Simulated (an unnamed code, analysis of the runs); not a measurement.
## Scatterers in a linear Ta chain

Wanted: T(E), conductance and thermopower of the chain with each of a few defects.

Method: DFT PBE, plane waves, PAW; relaxation of a chain's period, in the first sound run; inputs show where later runs differ, in the unnamed code.

Most raw output is cut from this account.

In doubt: warnings of the run leave room for a lower electronic state (step 4), so energies may not be the lowest and differences between runs may mislead.

## 1. Starting point

The cell holds 1 atom: 1 Ta. Its edges and angles: a = 7.500 Å, b = 7.500 Å, c = 3.162 Å, α = 90.0°, β = 90.0°, γ = 90.0°. Vacuum lies along a and b. The structure's axis is c.

As a file:

```cif
data_structure
_symmetry_space_group_name_H-M 'P 1'
_symmetry_Int_Tables_number 1
_cell_length_a 7.5000
_cell_length_b 7.5000
_cell_length_c 3.1620
_cell_angle_alpha 90.000
_cell_angle_beta 90.000
_cell_angle_gamma 90.000
_cell_volume 177.86
loop_
_atom_site_label
_atom_site_type_symbol
_atom_site_fract_x
_atom_site_fract_y
_atom_site_fract_z
_atom_site_occupancy
Ta1 Ta 0.50000 0.50000 0.00000 1
```

## 2. Relaxing the period

Band widths follow the bond lengths, so the chain is relaxed first. The atoms and the third cell vector are free; the box across stays fixed as vacuum. Moments are seeded so that a magnetic state can form if it lies lower. A Fermi-Dirac smearing is set since the result may be a metal. The pressure printed is a third of the stress's trace over the whole box, vacuum included; only the stress along the axis is relaxed.

Contents of input.yaml:

```yaml
crystal:
  lattice:
    - [7.5, 0.0, 0.0]
    - [0.0, 7.5, 0.0]
    - [0.0, 0.0, 3.162]
  atoms:
    - { symbol: Ta, position: [0.5, 0.5, 0.0], spin: 2.0 }
magnetization:
  spin_polarized: true
kpoints:
  mp_grid: { grid: [1, 1, 26] }
scf:
  occupations: { method: fermi_dirac, width: 0.05 }
hamiltonian:
  xc: pbe
relax:
  cell: { fix: [a, b, alpha, beta, gamma] }
  max_steps: 60
```

The run is started by

```console
dft run input.yaml --threads 4 --pin off --max-ram 8192MiB --backend cpu --events-out ev --progress --plain --runs-dir out
```

Wall time 7.7 s (4 threads of Arm Neoverse V2, shared host); peak memory 0.43 GiB.

The steps of the relaxation:

```csv
step,energy less that of the first step (eV),largest force component (eV/Å),pressure (GPa),volume (Å³)
1,0.0000,0.0000,-1.39,177.86
2,-0.1797,0.0000,-1.09,169.19
3,-0.4423,0.0000,-2.12,160.52
4,-0.7920,0.0000,-2.21,151.85
5,-1.0675,0.0000,-1.42,143.18
6,-1.1445,0.0000,0.25,134.51
7,-1.1523,0.0000,-0.18,136.33
8*,-1.1519,0.0000,-0.18,136.33
```

Relaxation steps marked * repeat the geometry before them on a plane-wave basis chosen anew for their cell, so energy and pressure can jump there.

```csv
cell as run,before,after,change
c (Å),3.162,2.424,-23.4 %
```

The relaxed structure:

```
Ta
1.0
     7.50000    0.00000    0.00000
     0.00000    7.50000    0.00000
     0.00000    0.00000    2.42363
Ta
1
Direct
  0.50000 0.50000 0.00000
```

Numbers from this step:

```
energy at zero smearing    : -9927.1282 eV
total moment               : 1.141 μB
absolute moment            : 1.141 μB
cell length along the wire : 2.424 Å
```

Site moment by atom:

```csv
atom,site moment (μB)
Ta1,0.487
```

The cell's length comes to 2.424 Å with an absolute moment of 1.14 μB a cell. That is -23 % against the start, more than a small adjustment.

The cell shrank by 23.4 % in its periodic edges.

## 3. Bands of the perfect wire

This step: DFT PBE, plane waves, PAW; channels and complex bands of a perfect chain (unnamed code).

At the relaxed period the Bloch states of the perfect chain are found at each energy: those that move forward count the open channels, and those that decay describe how a disturbance dies away inside the wire itself. An energy step of 0.035 eV is under the 0.039 eV that the program asks for its thermal average at 300 K.

input.yaml, the sections that differ from step 2:

```yaml
crystal:
  lattice:
    - [7.5, 0.0, 0.0]
    - [0.0, 7.5, 0.0]
    - [0.0, 0.0, 2.4236265833]
  atoms:
    - { symbol: Ta, position: [0.5, 0.5, 0.0], spin: 0.49 }
kpoints:
  mp_grid: { grid: [1, 1, 34] }
output:
  transmission:
    e_range: [-2, 2]
    de: 0.035
    kmesh: [1, 1]
    reduced_basis: true
    leads: [[0, 0]]
# magnetization, scf, hamiltonian: as in step 2
# relax: removed
```

Elapsed: 15 s, on 4 threads; peak memory 0.45 GiB; 47 s of CPU time.

Numbers from this step:

```
energy at zero smearing                                   : -9927.1279 eV
total moment                                              : 0.9113 μB
absolute moment                                           : 0.9123 μB
channels at the energy nearest the Fermi level, spin up   : 6
channels at the energy nearest the Fermi level, spin down : 4
conductance of the lead as this run defines it            : 5.175 G₀
band gap                                                  : 0 eV
```

Table of open channels of the lead by energy, zero at the Fermi level:

```csv
energy (eV),spin up,spin down
-2.000,3,3
-1.790,4,3
-1.615,4,3
-1.405,4,4
-1.195,4,4
-0.985,4,4
-0.810,4,4
-0.600,5,4
-0.390,6,4
-0.215,6,4
-0.005,6,4
0.205,6,6
0.415,6,6
0.590,6,6
0.800,6,6
1.010,6,6
1.185,6,6
1.395,4,6
1.605,4,6
1.815,1,6
```

Spin up; the slowest values at each energy, most degenerate partners merged, listed up to 1.5 1/Å. Table of Im kz of the slowest decaying states by energy, zero at the Fermi level:

```csv
energy (eV),decay 1 (Å⁻¹),decay 2 (Å⁻¹),decay 3 (Å⁻¹),decay 4 (Å⁻¹)
-2.000,0.0906,0.700,0.712,1.12
-1.790,0.647,0.660,1.09,1.20
-1.615,0.599,0.612,1.07,1.18
-1.405,0.535,0.549,1.04,1.16
-1.195,0.460,0.475,1.01,1.13
-0.985,0.367,0.385,0.985,1.11
-0.810,0.264,0.287,0.960,1.09
-0.600,0.0284,0.928,1.06,1.25
-0.390,0.894,1.04,1.23,1.37
-0.215,0.865,1.01,1.21,1.35
-0.005,0.829,0.985,1.18,1.33
0.205,0.789,0.956,1.16,1.31
0.415,0.747,0.926,1.13,1.29
0.590,0.709,0.900,1.11,1.27
0.800,0.658,0.869,1.08,1.25
1.010,0.598,0.836,1.06,1.23
1.185,0.537,0.807,1.03,1.21
1.395,0.0335,0.424,0.771,1.00
1.605,0.326,0.734,0.974,1.16
1.815,0.103,0.176,0.188,0.350
```

Spin down; the slowest values at each energy, most degenerate partners merged, listed up to 1.5 1/Å. The Im kz of the slowest decaying states by energy, zero at the Fermi level:

```csv
energy (eV),decay 1 (Å⁻¹),decay 2 (Å⁻¹),decay 3 (Å⁻¹),decay 4 (Å⁻¹)
-2.000,0.351,0.829,0.854,1.17
-1.790,0.276,0.787,0.814,1.14
-1.615,0.197,0.751,0.778,1.12
-1.405,0.704,0.733,1.10,1.18
-1.195,0.653,0.684,1.07,1.16
-0.985,0.597,0.630,1.04,1.13
-0.810,0.545,0.580,1.02,1.11
-0.600,0.473,0.513,0.987,1.09
-0.390,0.387,0.434,0.957,1.06
-0.215,0.294,0.353,0.930,1.04
-0.005,0.0916,0.215,0.898,1.01
0.205,0.863,0.982,1.18,1.33
0.415,0.826,0.953,1.16,1.31
0.590,0.794,0.929,1.14,1.29
0.800,0.753,0.898,1.11,1.27
1.010,0.708,0.866,1.08,1.25
1.185,0.667,0.839,1.06,1.23
1.395,0.610,0.805,1.03,1.21
1.605,0.541,0.769,1.00,1.19
1.815,0.437,0.731,0.974,1.16
```

Site moment by atom:

```csv
atom,site moment (μB)
Ta1,0.392
```

By hand: the program gives 7.1279 × 10^14 S/m² over the cell's cross-section of 56.25 Å² = 5.625 × 10^-19 m², so one cell conducts 4.009 × 10^-4 S. Divided by G0 = 2e²/h = 7.748 × 10^-5 S this is 5.17 G0, a resistance of 2.49 kΩ.

At the computed energy nearest the Fermi level there are 6 spin-up and 4 spin-down channels, and the thermal average gives 5.17 G₀. The absolute moment is 0.91 μB here against 1.14 μB at the end of the relaxation, so the two runs did not end in the same magnetic state.

## 4. Transmission between the leads, 12 atoms, defect abrupt collinear domain wall

This step: DFT PBE, plane waves, PAW; transmission of a junction in a chain (unnamed code).

System of this step: linear Ta chain, abrupt collinear domain wall. The cell holds 12 atoms: 12 Ta. Cell: a = 7.500 Å, b = 7.500 Å, c = 29.084 Å, α = 90.0°, β = 90.0°, γ = 90.0°. Vacuum lies along a and b. The structure's axis is c.

The cell is now read as a scatterer between two semi-infinite leads, named by two sites one period apart. The scattering states in its self-consistent potential are matched to the leads' states at each energy. One point across is taken, as for a wire in vacuum.

Contents of input.yaml:

```yaml
crystal:
  lattice:
    - [7.5, 0.0, 0.0]
    - [0.0, 7.5, 0.0]
    - [0.0, 0.0, 29.0835189996]
  atoms:
    - { symbol: Ta, position: [0.5, 0.5, 0.0], spin: 0.49 }
    - { symbol: Ta, position: [0.5, 0.5, 0.083333333], spin: 0.49 }
    - { symbol: Ta, position: [0.5, 0.5, 0.166666667], spin: 0.49 }
    - { symbol: Ta, position: [0.5, 0.5, 0.25], spin: 0.49 }
    - { symbol: Ta, position: [0.5, 0.5, 0.333333333], spin: 0.49 }
    - { symbol: Ta, position: [0.5, 0.5, 0.416666667], spin: 0.49 }
    - { symbol: Ta, position: [0.5, 0.5, 0.5], spin: -0.49 }
    - { symbol: Ta, position: [0.5, 0.5, 0.583333333], spin: -0.49 }
    - { symbol: Ta, position: [0.5, 0.5, 0.666666667], spin: -0.49 }
    - { symbol: Ta, position: [0.5, 0.5, 0.75], spin: -0.49 }
    - { symbol: Ta, position: [0.5, 0.5, 0.833333333], spin: -0.49 }
    - { symbol: Ta, position: [0.5, 0.5, 0.916666667], spin: -0.49 }
magnetization:
  spin_polarized: true
kpoints:
  mp_grid: { grid: [1, 1, 5] }
scf:
  occupations: { method: fermi_dirac, width: 0.05 }
hamiltonian:
  xc: pbe
output:
  transmission:
    e_range: [-2, 2]
    de: 0.035
    kmesh: [1, 1]
    reduced_basis: true
    leads: [[2, 3], [8, 9]]
  write_potential: true
  write_density: true
  volumetric_format: npy
```

Run time: 87 s. Hardware: 4 threads; peak memory 3.1 GiB.

Numbers from this step:

| Item | Value |
| --- | --- |
| energy at zero smearing | -119125.5177 eV |
| absolute moment | 10.49 μB |
| transmission at the energy nearest the Fermi level, spin up | 3.995 |
| transmission at the energy nearest the Fermi level, spin down | 3.995 |
| step of the lead's Hamiltonian | 45.6 meV |
| conductance of the junction | 4.064 G₀ |

The transmission by energy, zero at the Fermi level:

```csv
energy (eV),spin up,spin down
-2.000,2.72,2.72
-1.790,2.94,2.94
-1.615,2.97,2.97
-1.405,2.99,2.99
-1.195,3.91,3.91
-0.985,3.96,3.96
-0.810,3.98,3.98
-0.600,3.99,3.99
-0.390,3.99,3.99
-0.215,3.99,3.99
-0.005,4.00,4.00
0.205,5.57,5.57
0.415,5.85,5.85
0.590,5.92,5.92
0.800,5.95,5.95
0.905,5.96,5.96
1.010,5.95,5.95
1.185,5.92,5.92
1.395,3.81,3.81
1.605,1.58,1.58
1.815,1.000,1.000
```

The open channels of the lead by energy, zero at the Fermi level:

```csv
energy (eV),spin up,spin down
-2.00,4,3
-1.90,4,3
-1.79,4,3
-1.69,4,3
-1.58,4,3
-1.48,4,3
-1.37,4,4
-1.23,4,4
-1.12,4,4
-1.02,4,4
-0.92,4,4
-0.81,4,4
-0.70,4,4
-0.60,6,4
-0.49,6,4
-0.39,6,4
-0.28,6,4
-0.18,6,4
-0.07,6,4
-0.01,6,4
0.07,6,5
0.17,6,6
0.28,6,6
0.38,6,6
0.48,6,6
0.59,6,6
0.69,6,6
0.80,6,6
0.91,6,6
1.01,6,6
1.11,6,6
1.22,6,6
1.36,6,6
1.47,4,6
1.57,4,6
1.68,1,6
1.78,1,6
1.89,1,4
1.99,1,4
```

Site moment by atom:

```csv
atom,site moment (μB)
Ta1,0.286
Ta2,0.427
Ta3,0.434
Ta4,0.434
Ta5,0.427
Ta6,0.286
Ta7,-0.286
Ta8,-0.427
Ta9,-0.434
Ta10,-0.434
Ta11,-0.427
Ta12,-0.286
```

By hand: the program gives 5.5976 × 10^14 S/m² over the cell's cross-section of 56.25 Å² = 5.625 × 10^-19 m², so one cell conducts 3.149 × 10^-4 S. Divided by G0 = 2e²/h = 7.748 × 10^-5 S this is 4.06 G0, a resistance of 3.18 kΩ.

The conductance is 4.06 G₀, with 6 spin-up and 4 spin-down channels open in the lead. The lead's Hamiltonian steps by 45.6 meV, which the program calls too much for a lead. The largest term of the program's error estimate is 5 %.

## 5. Conductance and thermopower from T(E), 12 atoms

This step: Landauer integrals over the computed T(E), interpolated linearly between its energies (analysis of the runs above).

Conductance and thermopower are moments of T(E) over the thermal window; sliding the window along E stands for a gate that leaves T(E) rigid.

Numbers from this step:

```yaml
conductance_at_300_k_interpolated_from_t_e: 4.076 G₀
thermopower_at_300_k: -5.457 μV/K
lorenz_number_over_l0: 1.051
spin_polarisation_of_the_transmission: 0 %
```

T(E) held rigid; rough near sharp steps of T(E). Conductance at 300 K against shift of the leads' level:

```csv
shift of the leads' level (eV),conductance at 300 K (G₀)
-1.6,2.97
-1.4,3.25
-1.2,3.90
-1.0,3.96
-0.8,3.98
-0.6,3.99
-0.4,3.99
-0.2,3.99
0.0,4.08
0.2,5.50
0.4,5.84
0.6,5.92
0.8,5.95
1.0,5.95
1.2,5.90
1.4,4.12
1.6,1.93
```

T(E) held rigid; rough near sharp steps of T(E). Table of thermopower at 300 K by shift of the leads' level:

```csv
shift of the leads' level (eV),thermopower at 300 K (μV/K)
-1.6,-0.315
-1.4,-12.7
-1.2,-1.27
-1.0,-0.288
-0.8,-0.114
-0.6,-0.0545
-0.4,-0.0276
-0.2,-0.0202
0.0,-5.46
0.2,-5.74
0.4,-0.917
0.6,-0.307
0.8,-0.0782
1.0,0.0877
1.2,1.29
1.4,20.1
1.6,61.1
```

The two levels move by half the bias each and T(E) is held rigid. Current from the zero-bias T(E) against bias:

```csv
bias (V),current from the zero-bias T(E) (μA)
0.000,0
0.100,31.8
0.200,64.9
0.300,99.7
0.400,136
0.500,173
0.600,211
0.700,248
0.800,286
0.900,325
1.000,363
1.100,401
1.200,440
1.300,478
1.400,516
1.500,555
1.600,593
1.700,632
1.800,670
1.900,709
2.000,747
```

By hand, Mott's formula: S = −(π²k²T/3e) d ln T/dE, and π²k²T/3e = 7.33 μV/K × eV at 300 K. The computed T is 7.99 at -0.075 eV and 8.90 at +0.065 eV (both spins added), so d ln T/dE ≈ 0.769 per eV and S ≈ -5.63 μV/K, against -5.46 from the integrals.

The thermopower is -5.46 μV/K. The Lorenz ratio is 1.05, where the Wiedemann-Franz law gives 1. Moving the level by up to 0.1 eV either way gives -14 to -0.30 μV/K.

## 6. Relaxation of the scattering region

This step: DFT PBE, plane waves, PAW; relaxation of a junction in a chain, ends held (unnamed code).

System of this step: linear Ta chain, SS set into the chain. The cell holds 14 atoms: 12 Ta and 2 S. Cell: a = 7.500 Å, b = 7.500 Å, c = 33.147 Å, α = 90.0°, β = 90.0°, γ = 90.0°. Regions: held atoms, 7 atoms (7 Ta); free atoms, 7 atoms (5 Ta and 2 S). Vacuum lies along a and b. The structure's axis is c.

7 atoms at the defect are free to relax, while 7 stay where the perfect chain has them, so that the ends still repeat as a lead.

Contents of input.yaml:

```yaml
crystal:
  lattice:
    - [7.5, 0.0, 0.0]
    - [0.0, 7.5, 0.0]
    - [0.0, 0.0, 33.1465189996]
  atoms:
    - { symbol: Ta, position: [0.5, 0.5, 0.0], spin: 0.49 }
    - { symbol: Ta, position: [0.5, 0.5, 0.073118585], spin: 0.49 }
    - { symbol: Ta, position: [0.5, 0.5, 0.146237171], spin: 0.49 }
    - { symbol: Ta, position: [0.5, 0.5, 0.219355756], spin: 0.49 }
    - { symbol: Ta, position: [0.5, 0.5, 0.292474342], spin: 0.49 }
    - { symbol: Ta, position: [0.5, 0.5, 0.365592927], spin: 0.49 }
    - { symbol: Ta, position: [0.5, 0.5, 0.438711513], spin: 0.49 }
    - { symbol: Ta, position: [0.5, 0.5, 0.634407073], spin: 0.49 }
    - { symbol: Ta, position: [0.5, 0.5, 0.707525658], spin: 0.49 }
    - { symbol: Ta, position: [0.5, 0.5, 0.780644244], spin: 0.49 }
    - { symbol: Ta, position: [0.5, 0.5, 0.853762829], spin: 0.49 }
    - { symbol: Ta, position: [0.5, 0.5, 0.926881415], spin: 0.49 }
    - { symbol: S, position: [0.52, 0.5, 0.517528236] }
    - { symbol: S, position: [0.48, 0.5, 0.577866397] }
magnetization:
  spin_polarized: true
kpoints:
  mp_grid: { grid: [1, 1, 2] }
scf:
  occupations: { method: fermi_dirac, width: 0.05 }
hamiltonian:
  xc: pbe
relax:
  constraints: [{ sites: [0, 1, 2, 3, 9, 10, 11] }]
  f_tol: 0.03
  max_steps: 40
```

Wall time 36 min (4 threads); peak memory 4.2 GiB.

The program's message: “Error: geometry relaxation did not converge after 40 steps: max|allowed force component| = 3.05e-1 eV/Å (threshold 3.0e-2). Raise `relax.max_steps` over both its present limit and 40, loosen `relax.f_ …”

(Continued in part 2 of 2.)

[Logs are printed without paths, hosts, clocks, repeated set-up lines and the standing remarks that a program may print on its own settings, such as how far it seeks lower states.]

[Hosts, paths, dates, database ids (printed as entryN), source tags and the programs' standing remarks are cut or masked in the printed files.]
